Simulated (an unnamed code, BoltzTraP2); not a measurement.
# Band extrema and thermoelectric coefficients of BaCaS2 (invented, CuAu-ordered zincblende type), part 4 of 4

Aim: where do the bands of BaCaS2 (invented, CuAu-ordered zincblende type) have their extrema, how heavy are electrons and holes, and what Seebeck coefficient follows?

unnamed code; DFT PBE, scalar-relativistic, plane waves, PAW.

So far, gap on the ground-state mesh (eV): 2.47 in steps 2, 3, 4 and 9.

### 11. The same bands in BoltzTraP2

A public code on the same bands checks the own sums.

This step: DFT PBE, scalar-relativistic, plane waves, PAW; rigid bands, constant relaxation time (BoltzTraP2 26.3.1).

Launch:

```console
$ btp2 -vv -n 2 interpolate -m 3 -e -0.12 -E 0.12 boltztrap.boltztrap
$ btp2 -vv -n 2 integrate interpolation.bt2 300:801:250
```

Numbers of over 12 decimals in the logs are rounded to 6 here.

Log:

```text
[... loader messages cut ...]
INFO    │ successfully loaded a VASP calculation
INFO    │ Fermi energy: 0.170449
INFO    │ Number of independent second-order linear response tensors: 2
INFO    │ Nvalence (before BANDANA) = 32.0
INFO    │ BANDANA output
INFO    │ 10 0.055570 0.074663 True
INFO    │ 11 0.070346 0.089745 True
INFO    │ 12 0.083908 0.094426 True
INFO    │ 13 0.088040 0.106542 True
INFO    │ 14 0.096076 0.107436 True
INFO    │ 15 0.102964 0.125116 True
INFO    │ 16 0.215781 0.279796 True
INFO    │ 17 0.238807 0.289679 True
INFO    │ 18 0.259199 0.301967 True
INFO    │ Nvalence (after BANDANA chops off low and high lying bands) = 12.0
INFO    │ there are 168 irreducible k points in the input
INFO    │ 504 irreducible k points have been requested
INFO    │ 16 unique rotations
INFO    │ 8064 total k points in the sphere
INFO    │ 640 irreducible k points have been generated
INFO    │ the interpolation took 0.0959 s
INFO    │ about to save the results to <dir>
INFO    │ saving the results took 0.0457 s
INFO    │ successfully loaded a BT2 calculation
INFO    │ Fermi energy: 0.170449
INFO    │ sucessfully loaded interpolation.bt2
INFO    │ rebuilding the bands took 0.211 s
INFO    │ computing the DOS took 0.0936 s
INFO    │ smoothing the DOS took 0.000759 s
INFO    │ Temperatures: [300. 550. 800.]
INFO    │ Fermi level from DFT: 0.170449
INFO    │ Refined Fermi level: 0.170595
INFO    │ Intrinsic chemical potential for each T: [0.17059505 0.17059505 0.17059505]
INFO    │ Chemical potentials: [0.0791648  0.07963976 0.08011472 0.08058969 0.08106465 0.08153961
INFO    │  ...
INFO    │ computing the FD moments took 0.184 s
INFO    │ trace output file: interpolation.trace
INFO    │ conductivity/seebeck output file: interpolation.condtens
INFO    │ Hall coefficient output file: interpolation.halltens
INFO    │ JSON output file: interpolation.btj
```

It took 5.1 s on 2 threads of Intel Xeon Platinum 8259CL at 2.50GHz (Skylake/Cascade Lake), shared host; peak memory 0.78 GiB; 5.1 s of CPU time.

Resolved: 1.6 or more steps of the interpolation mesh to the thermal or Fermi wavevector, and some 400 points in the thermal shell; interpolated between the rows of .condtens and .halltens to the stated doping; y agrees with x. Transport, by row:

```
T (K)  doping (cm^-3, + holes)  mu - E_VBM (eV)  S x (uV/K)  S z (uV/K)  sigma/tau x (1/(Ω m s))  sigma/tau z (1/(Ω m s))  kappa_e/tau x (W/(m K s))  kappa_e/tau z (W/(m K s))  R_H xyz, B along z (cm³/C)  resolved by the mesh
  300                 -1.00e21            3.108       -16.6       -33.2                  3.05e19                  3.55e19                    2.44e14                    3.14e14                    -0.00678                   yes
  300                 -3.00e20            2.836       -30.2         -24                  1.84e19                  1.61e19                    1.15e14                    1.15e14                     -0.0196                    no
  300                 -1.00e20            2.651       -66.3       -52.6                  6.55e18                  6.34e18                    4.32e13                    4.02e13                     -0.0625                    no
  300                 -3.00e19            2.546      -119.5      -109.6                  2.05e18                  2.01e18                    1.17e13                    1.20e13                      -0.202                    no
  300                 -1.00e19            2.492      -192.1      -192.3                  6.51e17                  6.55e17                    4.20e12                    3.79e12                      -0.649                    no
  300                 -1.00e18             2.42      -371.4      -378.2                  6.74e16                  6.52e16                    4.13e11                    3.73e11                       -6.29                    no
  300                  1.00e18           0.1035         558       561.7                  1.17e16                  2.83e16                    6.57e10                    1.59e11                         6.3                   yes
  300                  1.00e19           0.0425         361       364.6                  1.17e17                  2.84e17                    6.62e11                    1.60e12                       0.629                   yes
  300                  3.00e19           0.0106       269.7         273                  3.49e17                  8.51e17                    2.01e12                    4.86e12                       0.209                   yes
  300                  1.00e20          -0.0314       176.9       179.7                  1.14e18                  2.82e18                    6.83e12                    1.65e13                      0.0621                    no
  300                  3.00e20          -0.0865       106.7       105.7                  3.26e18                  8.22e18                    2.08e13                    4.92e13                      0.0204                   yes
  300                  1.00e21          -0.1881        55.2        49.8                  9.52e18                  2.25e19                    6.55e13                    1.49e14                     0.00596                   yes
  550                 -1.00e21            3.081       -34.8         -65                  3.08e19                  3.62e19                    5.01e14                    6.16e14                    -0.00716                   yes
  550                 -3.00e20            2.828       -47.5       -50.7                  1.70e19                  1.57e19                    2.03e14                    2.04e14                     -0.0207                    no
  550                 -1.00e20            2.641       -99.4       -96.2                  6.40e18                  6.00e18                    7.26e13                    6.94e13                     -0.0626                    no
  550                 -3.00e19            2.524      -178.2      -174.1                  1.97e18                  1.90e18                    2.10e13                    2.01e13                      -0.209                    no
  550                 -1.00e19            2.453      -264.4      -260.7                  6.58e17                  6.41e17                    6.84e12                    6.48e12                       -0.63                    no
  550                 -1.00e18            2.335      -457.5      -455.2                  6.61e16                  6.43e16                    6.82e11                    6.36e11                        -6.3                    no
  550                  1.00e18           0.2362       643.7       639.4                  1.08e16                  2.62e16                    1.10e11                    2.31e11                        6.22                   yes
  550                  1.00e19           0.1262         446       441.5                  1.07e17                  2.62e17                    1.10e12                    2.31e12                       0.622                   yes
  550                  3.00e19            0.072       352.7       347.9                  3.21e17                  7.83e17                    3.30e12                    6.92e12                       0.207                   yes
  550                  1.00e20           0.0077       253.8       247.7                  1.05e18                  2.57e18                    1.11e13                    2.29e13                      0.0619                   yes
  550                  3.00e20           -0.063       171.3       161.7                  3.04e18                  7.37e18                    3.32e13                    6.72e13                      0.0205                   yes
  550                  1.00e21          -0.1732        99.9          81                  8.98e18                  2.04e19                    1.07e14                    1.93e14                     0.00597                   yes
  800                 -1.00e21            3.045       -59.6       -91.5                  3.04e19                  3.53e19                    7.50e14                    9.07e14                    -0.00752                   yes
  800                 -3.00e20            2.809       -70.9       -80.4                  1.59e19                  1.51e19                    2.81e14                    3.09e14                     -0.0216                   yes
  800                 -1.00e20            2.623      -132.4      -132.5                  6.15e18                  5.78e18                    9.60e13                    9.72e13                     -0.0632                    no
  800                 -3.00e19            2.491        -221      -218.7                  1.91e18                  1.82e18                    2.82e13                    2.80e13                       -0.21                   yes
  800                 -1.00e19              2.4      -310.6        -308                  6.42e17                  6.16e17                    9.27e12                    9.13e12                      -0.631                   yes
  800                 -1.00e18            2.234      -506.5      -503.9                  6.45e16                  6.20e16                    9.21e11                    9.01e11                       -6.31                   yes
  800                  1.00e18           0.3898       701.7       683.7                  9.63e15                  2.24e16                    1.42e11                    2.30e11                        6.26                   yes
  800                  1.00e19           0.2304       503.7       485.5                  9.61e16                  2.24e17                    1.42e12                    2.30e12                       0.626                   yes
  800                  3.00e19           0.1532       409.9       391.3                  2.87e17                  6.68e17                    4.26e12                    6.86e12                       0.209                   yes
  800                  1.00e20           0.0652       309.1       289.3                  9.45e17                  2.19e18                    1.42e13                    2.25e13                      0.0624                   yes
  800                  3.00e20          -0.0238       222.3       199.1                  2.74e18                  6.22e18                    4.20e13                    6.47e13                      0.0207                   yes
  800                  1.00e21          -0.1452       141.4       107.6                  8.15e18                  1.72e19                    1.32e14                    1.81e14                     0.00608                   yes
```

Where its mesh resolves the carriers it lies within 2 µV/K of the own sums, in the mean over directions.

### 12. Summary of results

* gap: 2.467 eV, indirect
* valence-band maximum: M
* conduction-band minimum: Γ
* electron masses (mₑ): 0.391, 0.391, 0.402
* hole masses (mₑ): 0.891, 2.18, 2.18
* Seebeck coefficient at 300 K, n-type 1e19 cm⁻³ (x, y, z): -191, -191, -188 µV/K
* Seebeck coefficient at 300 K, p-type 1e19 cm⁻³ (x, y, z): 361, 361, 362 µV/K

**Reading.** BaCaS2 (invented, CuAu-ordered zincblende type) has an indirect gap of 2.47 eV at this level, from M to Γ, with conductivity masses of 0.40 mₑ (from the curvature) for electrons and 1.5 mₑ for holes. The conduction valley is nearly isotropic. At 1e20 cm⁻³ and 300 K the power factor over τ is larger for holes, by a factor of 2.6; equal relaxation times are assumed, which favours heavy bands. BoltzTraP2 and the finer own interpolation differ by 1 µV/K in the median over 6 shared points, 1 at most. Between 1e17 and 1e18 cm⁻³ the Seebeck coefficient of holes falls by 198 µV/K, the (k/e) ln 10 = 198 µV/K a decade of a non-degenerate gas. Semilocal functionals usually give gaps that are too small, and light masses that are too light along with them. Spin–orbit coupling is left out, which can shift and split bands of the heavier elements. The structure was built on a prototype and is not known to exist; its stability against other structures was not tested.

[Launcher and loader lines and one remark on files are left out of these logs.]

[Logs are printed without paths, hosts, clocks, repeated set-up lines and the standing remarks that a program may print on its own settings, such as how far it seeks lower states.]

[Hosts, paths, dates, database ids (printed as entryN), source tags and the programs' standing remarks are cut or masked in the printed files.]
